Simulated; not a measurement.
# Al(100) / 2 layers LiF / Al(100): current against voltage

Wanted: I(V), the biased transmission and the potential profile of Al(100) / 2 layers LiF / Al(100).

Method: plane-wave DFT, PBE+D3(BJ), PAW files; relaxation of a short slab with its lowest layers held, in the first sound run; inputs show where later runs differ.

### Step 1. The starting structure

The cell holds 12 atoms: 8 Al, 2 F and 2 Li. Its edges and angles: a = 2.862 Å, b = 2.862 Å, c = 34.946 Å, α = 90.0°, β = 90.0°, γ = 90.0°. It derives from LiF and Al. Vacuum lies along c.

As a file:

```cif
data_structure
_symmetry_space_group_name_H-M 'P 1'
_symmetry_Int_Tables_number 1
_cell_length_a 2.8623
_cell_length_b 2.8623
_cell_length_c 34.9460
_cell_angle_alpha 90.000
_cell_angle_beta 90.000
_cell_angle_gamma 90.000
_cell_volume 286.31
loop_
_atom_site_label
_atom_site_type_symbol
_atom_site_fract_x
_atom_site_fract_y
_atom_site_fract_z
_atom_site_occupancy
Al1 Al 0.50000 0.50000 0.17169 1
Al2 Al 0.00000 0.00000 0.22961 1
Al3 Al 0.50000 0.50000 0.28753 1
Al4 Al 0.00000 0.00000 0.34545 1
F5 F 0.00000 0.00000 0.42843 1
Li6 Li 0.50000 0.50000 0.42843 1
F7 F 0.50000 0.50000 0.48572 1
Li8 Li 0.00000 0.00000 0.48572 1
Al9 Al 0.50000 0.50000 0.56871 1
Al10 Al 0.00000 0.00000 0.62662 1
Al11 Al 0.50000 0.50000 0.68454 1
Al12 Al 0.00000 0.00000 0.74246 1
```

### Step 2. Relaxing the junction's middle

The distances at the junction aren't known in advance. A short slab of four layers a side finds them cheaply; its lowest layers are held. D3(BJ) dispersion is added in case the barrier binds weakly; it also acts between the metal's atoms, where it tends to overbind.

File input.yaml:

```yaml
crystal:
  lattice:
    - [2.862347037, 0.0, 0.0]
    - [0.0, 2.862347037, 0.0]
    - [0.0, 0.0, 34.9459846201]
  atoms:
    - { symbol: Al, position: [0.5, 0.5, 0.1716935455] }
    - { symbol: Al, position: [0.0, 0.0, 0.2296110723] }
    - { symbol: Al, position: [0.5, 0.5, 0.287528599] }
    - { symbol: Al, position: [0.0, 0.0, 0.3454461258] }
    - { symbol: F, position: [0.0, 0.0, 0.4284313395] }
    - { symbol: Li, position: [0.5, 0.5, 0.4284313395] }
    - { symbol: F, position: [0.5, 0.5, 0.4857218878] }
    - { symbol: Li, position: [0.0, 0.0, 0.4857218878] }
    - { symbol: Al, position: [0.5, 0.5, 0.5687071014] }
    - { symbol: Al, position: [0.0, 0.0, 0.6266246282] }
    - { symbol: Al, position: [0.5, 0.5, 0.684542155] }
    - { symbol: Al, position: [0.0, 0.0, 0.7424596818] }
kpoints:
  mp_grid: { grid: [9, 9, 1] }
hamiltonian:
  xc: pbe
  dispersion: d3bj
scf:
  occupations: { method: fermi_dirac, width: 0.1 }
relax:
  f_tol: 0.03
  max_steps: 80
  constraints: [{ sites: [0, 1] }]
output:
  write_potential: true
  write_density: true
  volumetric_format: npy
```

On the command line:

```
dft run input.yaml --threads 8 --pin off --max-ram 14336MiB --backend cpu --events-out ev --progress --plain --runs-dir out
```

Numbers of over 12 decimals in the logs are rounded to 6 here.

The log of the run:

```text
Warning: crystal.symmetry: narrowed to the stabiliser of the relax constraints — unitary ops 16 → 8; lowered at sites 0, 1, 10, 11 (the operations that carried what is held of a site onto what its image site leaves free; the constrained walk keeps no symmetry that its constraints do not admit)
Engine: dft, aarch64-unknown-linux-gnu
Pseudopotentials: kind: paw
Pseudopotential: Al, paw, valence charge 3, recommended cutoff 420 eV (normal), Al.paw
Pseudopotential: F, paw, valence charge 7, recommended cutoff 420 eV (normal), F.paw
Pseudopotential: Li, paw, valence charge 3, recommended cutoff 420 eV (normal), Li.paw
Functional definition: PBE
  parameter kappa = 0.804
  parameter beta = 0.066725
  exchange = pbe_x(kappa = kappa, mu = beta*pi^2/3)
  correlation = pbe_c(beta = beta)
Crystal: 12 atoms, lattice volume = 286.314 Å³
Basis set: ecut = 420 eV, 5601 PW (Γ), exchange–correlation on 40×40×480 points (8 copies of the dense FFT grid, shifted against one another)
Bands: 34, of which v1, the nominal top of the filled ones, is band 22 counted from 1 (21 counted from 0)
Symmetry: 8 space group operations
k-points: 15 of 81
Non-local potential: Al, projectors of the file, l = 0: 2, l = 1: 2, l = 2: 1
Non-local potential: F, projectors of the file, l = 0: 2, l = 1: 2, l = 2: 1
Non-local potential: Li, projectors of the file, l = 0: 3, l = 1: 2, l = 2: 1
PAW form: soft (Blöchl's): semilocal exchange-correlation on the pseudo side does not see the compensation charge
PAW one-centre angular grid: Al, 110 points (default); XC on 64 Gauss nodes
PAW one-centre angular grid: F, 110 points (default); XC on 64 Gauss nodes
PAW one-centre angular grid: Li, 110 points (default); XC on 64 Gauss nodes
Initial density: superposition of atomic densities (neutral atoms: chi_scale 0, normalization atom), corrected by the library's trained network
Initial wavefunctions: pseudopotential atomic-orbital guess
Functional: x = pbe(κ = 0.804, μ = 0.219515), c = pbe(β = 0.066725)
SCF iter   1: F=—  HF=-6332.846045 eV  |F-HF|=—  |Δ(HF+E_count)|=         —  Δρ=1.49e-3  dr2=1.19e-1  ethr=1.77e-3  ⟨swp⟩=9.6  Hψ=3021  notcnv=0  defer=3
preconditioner: auto → LDOS  [metal: Δε(μ)=0.045 eV  Ē_g=7.581 eV  σ=0.100 eV  W_gap=0.11  n_scr=22 (ndim 8)  ℏωp=13.2 eV  f_vac=0.308  D(μ)=5.69/eV (n_scr^D=20)  β→1.0]
SCF iter   2: F=—  HF=-6332.842203 eV  |F-HF|=—  |Δ(HF+E_count)|=   3.84e-3  Δρ=5.58e-4  dr2=4.09e-3  ethr=2.70e-4  ⟨swp⟩=1.3  Hψ=650  notcnv=0  defer=21
SCF iter   3: F=—  HF=-6332.842977 eV  |F-HF|=—  |Δ(HF+E_count)|=   7.74e-4  Δρ=4.19e-4  dr2=3.46e-4  ethr=9.30e-6  ⟨swp⟩=2.3  Hψ=754  notcnv=0  defer=21
SCF iter   4: F=—  HF=-6332.842933 eV  |F-HF|=—  |Δ(HF+E_count)|=   4.34e-5  Δρ=2.11e-4  dr2=8.86e-5  ethr=7.87e-7  ⟨swp⟩=2.1  Hψ=762  notcnv=0  defer=21
iter 5 did not close the SCF: its close was put off for the readings that it lacked (scf_convergence_deferred on its scf_iter line)
SCF iter   5: F=-6332.842911 eV  HF=-6332.842915 eV  |F-HF|=3.48e-6  |Δ(HF+E_count)|=   1.87e-5  Δρ=2.33e-5  dr2=5.02e-6  ethr=2.01e-7  ⟨swp⟩=2.0  Hψ=686  notcnv=0  defer=21
SCF iter   6: F=-6332.842915 eV  HF=-6332.842915 eV  |F-HF|=1.94e-7  |Δ(HF+E_count)|=   5.81e-8  Δρ=6.26e-6  dr2=4.32e-7  ethr=1.14e-8  ⟨swp⟩=9.1  Hψ=3801  notcnv=0
SCF 1 converged in 6 iterations: F = -6332.842915 eV  dr2 = 4.32e-7
  greatest PAW one-centre occupation: 1.000 electrons in one spin orbital (limit 2), on the Li atom at site 5 (counted from 0), in its partial waves of l = 0
relax step   1: F+E_penalty+E_count = -6332.84291461 eV  Δ(F+E_penalty+E_count) = +0.000e0 eV  max|allowed force component| = 1.126e-1 eV/Å  Δτ_max = 0.0000 Å  (6 SCF iters, dr2 threshold 2.25e-5 eV, accepted)
Initial density: handed on by an earlier stage of this run
Initial wavefunctions: those handed on with the density
iter 1 solved again at ethr=1.16e-4 eV; its pass at ethr=3.10e-3 eV (dr2=5.10e-2 eV) is discarded
SCF iter   1: F=—  HF=-6332.858074 eV  |F-HF|=—  |Δ(HF+E_count)|=         —  Δρ=1.39e-3  dr2=4.70e-2  ethr=1.16e-4  ⟨swp⟩=1.1  Hψ=1745  notcnv=0  defer=43
preconditioner: auto → LDOS  [metal: Δε(μ)=0.035 eV  Ē_g=7.502 eV  σ=0.100 eV  W_gap=0.09  n_scr=22 (ndim 8)  ℏωp=13.2 eV  f_vac=0.306  D(μ)=5.52/eV (n_scr^D=20)  β→1.0]
SCF iter   2: F=—  HF=-6332.851305 eV  |F-HF|=—  |Δ(HF+E_count)|=   6.77e-3  Δρ=6.58e-4  dr2=4.08e-3  ethr=1.07e-4  ⟨swp⟩=2.4  Hψ=691  notcnv=0  defer=43
SCF iter   3: F=—  HF=-6332.850966 eV  |F-HF|=—  |Δ(HF+E_count)|=   3.39e-4  Δρ=3.44e-4  dr2=1.09e-3  ethr=9.27e-6  ⟨swp⟩=2.0  Hψ=853  notcnv=0  defer=43
SCF iter   4: F=—  HF=-6332.850762 eV  |F-HF|=—  |Δ(HF+E_count)|=   2.04e-4  Δρ=5.70e-5  dr2=5.27e-5  ethr=2.48e-6  ⟨swp⟩=2.0  Hψ=634  notcnv=0  defer=43
SCF iter   5: F=—  HF=-6332.851140 eV  |F-HF|=—  |Δ(HF+E_count)|=   3.77e-4  Δρ=4.64e-5  dr2=4.63e-6  ethr=1.20e-7  ⟨swp⟩=2.5  Hψ=875  notcnv=0  defer=43
SCF iter   6: F=—  HF=-6332.851139 eV  |F-HF|=—  |Δ(HF+E_count)|=   9.92e-7  Δρ=1.13e-5  dr2=5.42e-7  ethr=1.05e-8  ⟨swp⟩=2.1  Hψ=701  notcnv=0  defer=43
SCF iter   7: F=-6332.851139 eV  HF=-6332.851139 eV  |F-HF|=3.19e-8  |Δ(HF+E_count)|=   2.08e-7  Δρ=1.83e-6  dr2=5.61e-8  ethr=2.27e-10  ⟨swp⟩=9.9  Hψ=3305  notcnv=0
SCF 2 converged in 7 iterations: F = -6332.851139 eV  dr2 = 5.61e-8
relax step   2: F+E_penalty+E_count = -6332.85113901 eV  Δ(F+E_penalty+E_count) = -8.224e-3 eV  max|allowed force component| = 5.976e-2 eV/Å  Δτ_max = 0.0555 Å  (7 SCF iters, accepted)
SCF iter   1: F=—  HF=-6332.857508 eV  |F-HF|=—  |Δ(HF+E_count)|=         —  Δρ=1.12e-3  dr2=9.06e-2  ethr=7.48e-4  ⟨swp⟩=3.9  Hψ=1316  notcnv=0  defer=42
preconditioner: auto → LDOS  [metal: Δε(μ)=0.049 eV  Ē_g=7.553 eV  σ=0.100 eV  W_gap=0.12  n_scr=22 (ndim 8)  ℏωp=13.2 eV  f_vac=0.304  D(μ)=5.21/eV (n_scr^D=20)  β→1.0]
SCF iter   2: F=—  HF=-6332.853581 eV  |F-HF|=—  |Δ(HF+E_count)|=   3.93e-3  Δρ=3.88e-4  dr2=3.07e-3  ethr=2.06e-4  ⟨swp⟩=1.1  Hψ=633  notcnv=0  defer=42
SCF iter   3: F=—  HF=-6332.853353 eV  |F-HF|=—  |Δ(HF+E_count)|=   2.29e-4  Δρ=1.85e-4  dr2=4.26e-4  ethr=6.99e-6  ⟨swp⟩=2.0  Hψ=690  notcnv=0  defer=42
SCF iter   4: F=—  HF=-6332.853329 eV  |F-HF|=—  |Δ(HF+E_count)|=   2.34e-5  Δρ=1.26e-4  dr2=3.77e-5  ethr=9.67e-7  ⟨swp⟩=2.1  Hψ=710  notcnv=0  defer=42
SCF iter   5: F=—  HF=-6332.853662 eV  |F-HF|=—  |Δ(HF+E_count)|=   3.32e-4  Δρ=3.89e-5  dr2=4.45e-6  ethr=8.57e-8  ⟨swp⟩=2.2  Hψ=798  notcnv=0  defer=42
SCF iter   6: F=—  HF=-6332.853661 eV  |F-HF|=—  |Δ(HF+E_count)|=   5.47e-7  Δρ=5.41e-6  dr2=2.39e-7  ethr=1.01e-8  ⟨swp⟩=2.3  Hψ=718  notcnv=0  defer=42
SCF iter   7: F=-6332.853661 eV  HF=-6332.853661 eV  |F-HF|=6.81e-9  |Δ(HF+E_count)|=   5.78e-8  Δρ=1.51e-6  dr2=1.62e-8  ethr=2.27e-10  ⟨swp⟩=9.9  Hψ=3171  notcnv=0
SCF 3 converged in 7 iterations: F = -6332.853661 eV  dr2 = 1.62e-8
  greatest PAW one-centre occupation: 1.000 electrons in one spin orbital (limit 2), on the Li atom at site 7 (counted from 0), in its partial waves of l = 0
relax step   3: F+E_penalty+E_count = -6332.85366105 eV  Δ(F+E_penalty+E_count) = -2.522e-3 eV  max|allowed force component| = 3.667e-2 eV/Å  Δτ_max = 0.0620 Å  (7 SCF iters, accepted)
SCF iter   1: F=—  HF=-6332.854731 eV  |F-HF|=—  |Δ(HF+E_count)|=         —  Δρ=6.07e-4  dr2=1.94e-2  ethr=7.78e-4  ⟨swp⟩=2.7  Hψ=1081  notcnv=0  defer=38
preconditioner: auto → LDOS  [metal: Δε(μ)=0.053 eV  Ē_g=7.543 eV  σ=0.100 eV  W_gap=0.13  n_scr=22 (ndim 8)  ℏωp=13.2 eV  f_vac=0.303  D(μ)=5.15/eV (n_scr^D=20)  β→1.0]
SCF iter   2: F=—  HF=-6332.853929 eV  |F-HF|=—  |Δ(HF+E_count)|=   8.02e-4  Δρ=2.41e-4  dr2=9.25e-4  ethr=4.42e-5  ⟨swp⟩=1.2  Hψ=633  notcnv=0  defer=39
SCF iter   3: F=—  HF=-6332.853819 eV  |F-HF|=—  |Δ(HF+E_count)|=   1.10e-4  Δρ=9.72e-5  dr2=1.27e-4  ethr=2.10e-6  ⟨swp⟩=2.0  Hψ=726  notcnv=0  defer=39
SCF iter   4: F=—  HF=-6332.853809 eV  |F-HF|=—  |Δ(HF+E_count)|=   1.09e-5  Δρ=5.00e-5  dr2=2.27e-5  ethr=2.89e-7  ⟨swp⟩=2.0  Hψ=614  notcnv=0  defer=39
SCF iter   5: F=—  HF=-6332.854187 eV  |F-HF|=—  |Δ(HF+E_count)|=   3.78e-4  Δρ=2.18e-5  dr2=1.61e-6  ethr=5.17e-8  ⟨swp⟩=2.0  Hψ=786  notcnv=0  defer=39
SCF iter   6: F=-6332.854187 eV  HF=-6332.854187 eV  |F-HF|=3.79e-10  |Δ(HF+E_count)|=   7.67e-8  Δρ=2.90e-6  dr2=6.46e-8  ethr=2.27e-10  ⟨swp⟩=9.3  Hψ=3643  notcnv=0
SCF 4 converged in 6 iterations: F = -6332.854187 eV  dr2 = 6.46e-8
relax step   4: F+E_penalty+E_count = -6332.85418661 eV  Δ(F+E_penalty+E_count) = -5.256e-4 eV  max|allowed force component| = 1.115e-2 eV/Å  Δτ_max = 0.0351 Å  (6 SCF iters, accepted)
NSCF: frozen V_eff on 15 k-points
the band table was solved once a step of the walk had ended and its energy, with any forces and stress, was formed, with the checks that follow a solve (3593 applications of the Hamiltonian). They found nothing against the state; the energy, forces and stress were not computed again (output.eigenvalues in the input reference)
WARN: The output density's exchange-correlation potential varies sharply where the density is thin. Do not read a vacuum level from v_tot or v_xc, or from such a field of the output density. On a cell that repeats whose density bears no net charge and no dipole along the vacuum's axis use v_es (v_loc + v_h of the components); under efield.dipole_correction with no amplitude use v_es + v_field, which holds any externa [...]
SCF converged after 6 iterations
Free energy (F): -6332.854187 eV
Harris-Foulkes:  -6332.854187 eV  (|F-HF|=3.79e-10)
Internal energy: -6332.695916 eV  (E = F + TS)
E sigma→0 (E₀):  -6332.775051 eV
Entropy (-TS):   -0.158271 eV (-13.189 meV/atom)
Fermi energy:    2.556696 eV
--- Per-component energies (eV) ---
  E_band       = -327.724592
  E_kinetic    = 630.220731
  E_local      = -30543.446219  (includes V_loc(G=0)·N_el)
  E_nonlocal   = 164.229248
  E_hartree    = 15033.081541
  E_xc         = -494.879937
  E_vxc        = -458.328811  (∫ρ·V_xc dr)
  E_paw        = -4181.370240  (= ΣΔE_a)
  E_vpaw       = -186.584088  (= ΣTr[D̂ρ^β])
  E_aug_tail   = 0.004333  (compensation charges beyond the density's cutoff)
  E_ewald      = 13062.185999
  E_disp       = -2.721372  (pairwise vdW)
  E_smearing   = -0.158271  (= −TS)
  E_closure    = -0.000000  (closes the sum)
  Σ components = -6332.854187   (vs F -6332.854187, Δ=0.00e0)
--- Forces (eV/Å), atoms counted from 1 ---
  atom   1  Al     0.00000000     0.00000000    -0.08625381
  atom   2  Al     0.00000000     0.00000000     0.07466615
  atom   3  Al     0.00000000     0.00000000     0.00583614
  atom   4  Al    -0.00000000     0.00000000    -0.00348365
  atom   5  F      0.00000000     0.00000000     0.00065647
  atom   6  Li     0.00000000     0.00000000     0.00490973
  atom   7  F     -0.00000000     0.00000000    -0.00348794
  atom   8  Li     0.00000000     0.00000000    -0.00126766
  atom   9  Al    -0.00000000     0.00000000     0.01114926
  atom  10  Al     0.00000000     0.00000000    -0.00539828
  atom  11  Al    -0.00000000     0.00000000    -0.00222227
  atom  12  Al    -0.00000000     0.00000000     0.00489286
  max |Σ_I F_I| component: 3.00e-6 eV/Å
--- Band table (eV; the first three rows and the last of 15) ---
  k-point 0: bands = [... 18 lower, 0.6014, 0.7184, 3.9752, 4.1237, 6.2361, 6.4147, 7.1784, 7.8720, ... 8 higher]
  k-point 1: bands = [... 18 lower, 0.8087, 0.9048, 4.1746, 4.3102, 5.5177, 5.5843, 6.4392, 6.5794, ... 8 higher]
  k-point 2: bands = [... 18 lower, 1.4100, 1.4768, 2.4887, 2.5604, 3.7188, 3.7658, 4.8054, 4.9357, ... 8 higher]
  k-point 14: bands = [... 18 lower, 1.6076, 1.6756, 2.1821, 2.1837, 2.8031, 2.8633, 3.0770, 3.1224, ... 8 higher]
--- Relaxed structure (4 steps of the walk, 4 accepted, 0 SCFs on fresh bases) ---
  F+E_penalty+E_count = -6332.85418661 eV   max|allowed force component| = 1.115e-2 eV/Å
  atoms:
    - { symbol: Al, position: [0.500000, 0.500000, 0.171694] }
    - { symbol: Al, position: [0.0, 0.0, 0.229611] }
    - { symbol: Al, position: [0.500000, 0.500000, 0.289195] }
    - { symbol: Al, position: [0, 0.0, 0.347872] }
    - { symbol: F, position: [0, 0.0, 0.428503] }
    - { symbol: Li, position: [0.500000, 0.500000, 0.429095] }
    - { symbol: F, position: [0.500000, 0.500000, 0.486025] }
    - { symbol: Li, position: [0, 0.0, 0.485487] }
    - { symbol: Al, position: [0.500000, 0.500000, 0.566827] }
    - { symbol: Al, position: [0, 0.0, 0.625980] }
    - { symbol: Al, position: [0.500000, 0.500000, 0.686413] }
    - { symbol: Al, position: [0, 0.0, 0.745498] }
```

Elapsed: 6.4 s, on 8 threads of Arm Neoverse V2, shared host; peak memory 0.75 GiB.

Relaxation path:

| step | energy less that of the first step (eV) | largest force component (eV/Å) |
| --- | --- | --- |
| 1 | 0.0000 | 0.1126 |
| 2 | -0.0082 | 0.0598 |
| 3 | -0.0107 | 0.0367 |
| 4 | -0.0113 | 0.0111 |

The atoms that moved most (Å):

| atom | dx | dy | dz | length |
| --- | --- | --- | --- | --- |
| Al12 | 0.000 | 0.000 | 0.106 | 0.106 |
| Al4 | 0.000 | 0.000 | 0.085 | 0.085 |
| Al9 | 0.000 | 0.000 | -0.066 | 0.066 |
| Al11 | 0.000 | 0.000 | 0.065 | 0.065 |
| Al3 | 0.000 | 0.000 | 0.058 | 0.058 |
| Li6 | 0.000 | 0.000 | 0.023 | 0.023 |
| Al10 | 0.000 | 0.000 | -0.023 | 0.023 |
| F7 | 0.000 | 0.000 | 0.011 | 0.011 |

Numbers from this step:

| Quantity | Value |
| --- | --- |
| free energy | -6332.8542 eV |
| energy at zero smearing | -6332.7751 eV |
| Fermi energy | 2.557 eV |

The largest force component on a free atom ends at 0.011 eV/Å, under the tolerance of 0.03, after 4 steps.

(Part 1 of 2 ends here.)

[Logs are printed without paths, hosts, clocks, repeated set-up lines and the standing remarks that a program may print on its own settings, such as how far it seeks lower states.]

[Hosts, paths, dates, database ids (printed as entryN), source tags and the programs' standing remarks are cut or masked in the printed files.]
